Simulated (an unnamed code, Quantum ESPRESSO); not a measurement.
# AlN [001], wurtzite: uniaxial strain and lateral response

The c axis is held at a set length while the cell relaxes sideways. How do the lateral strain and the stress follow? The strained cell has c along the load; unstrained it is a = 3.1135 Å, b = 3.1135 Å, c = 4.9834 Å, α = 90.00°, β = 90.00°, γ = 120.00°, with 4 atoms.

Calculated with the unnamed code, PBEsol, PAW files of the set soft_1, cutoff 600 eV, Fermi–Dirac smearing 0.02 eV, k-mesh 10×10×6, no spin polarisation, no spin-orbit coupling.

Relaxed positions at 0 %:

```csv
atom,x,y,z
Al,0.3333,0.6667,0.0010
Al,0.6667,0.3333,0.5010
N,0.6667,0.3333,0.1190
N,0.3333,0.6667,0.6190
```

```csv
ε_c (%),a (Å),c (Å),ε_a (%),"σ (GPa, tension positive)"
−3,3.1351,4.8339,0.696,−8.39
−2,3.1275,4.8837,0.450,−5.82
−1,3.1202,4.9335,0.217,−3.01
0,3.1135,4.9834,0.000,0.00
1,3.1073,5.0332,−0.198,3.17
3,3.0963,5.1329,−0.551,9.78
```

**Question.** Fit both responses and give the free strain and the stress at +2 %, a row left out above.

Least squares with y = y0 + y1 ε + y2 ε² (ε in %) gives ε_a = 0.001 + (−0.2079) ε + (0.0080) ε² and σ = −0.01 + (3.039) ε + (0.077) ε² GPa. The linear terms put the ratio of free to applied strain at −0.208 and the Young modulus at 304 GPa.

At +2 % the free strain comes out as −0.383 %. The run itself gives −0.382 %, so the estimate misses by 0.001 %, a rounding's worth.

The stress comes out as 6.38 GPa. The run itself gives 6.44 GPa, so the estimate misses by 0.06 GPa; the fitted rows themselves lie up to 0.06 GPa off the law.

The positive ε² term means that the crystal stiffens in tension.

The same fit over all rows at other levels or in other programs gives the strain ratio = −0.206 with PBEsol (Quantum ESPRESSO, PseudoDojo) and −0.208 with PBEsol (Quantum ESPRESSO, GBRV).

Measured cost of this study's runs, whether or not they are used above (PBEsol, AlN, 4 atoms, k-mesh 10×10×6), on shared hosts:

| program | run | cutoff | hardware | runs | wall time |
| --- | --- | --- | --- | --- | --- |
| unnamed code | cell relaxation | 600 eV | 4 threads of Arm Neoverse V2 | 1 | 4.3 s |
| unnamed code | cell relaxation and bands | 600 eV | 4 threads of Arm Neoverse V2 | 7 | 6 to 14 s each |

[Logs are printed without paths, hosts, clocks, repeated set-up lines and the standing remarks that a program may print on its own settings, such as how far it seeks lower states.]

[This study's Quantum ESPRESSO runs used version 7.5.]
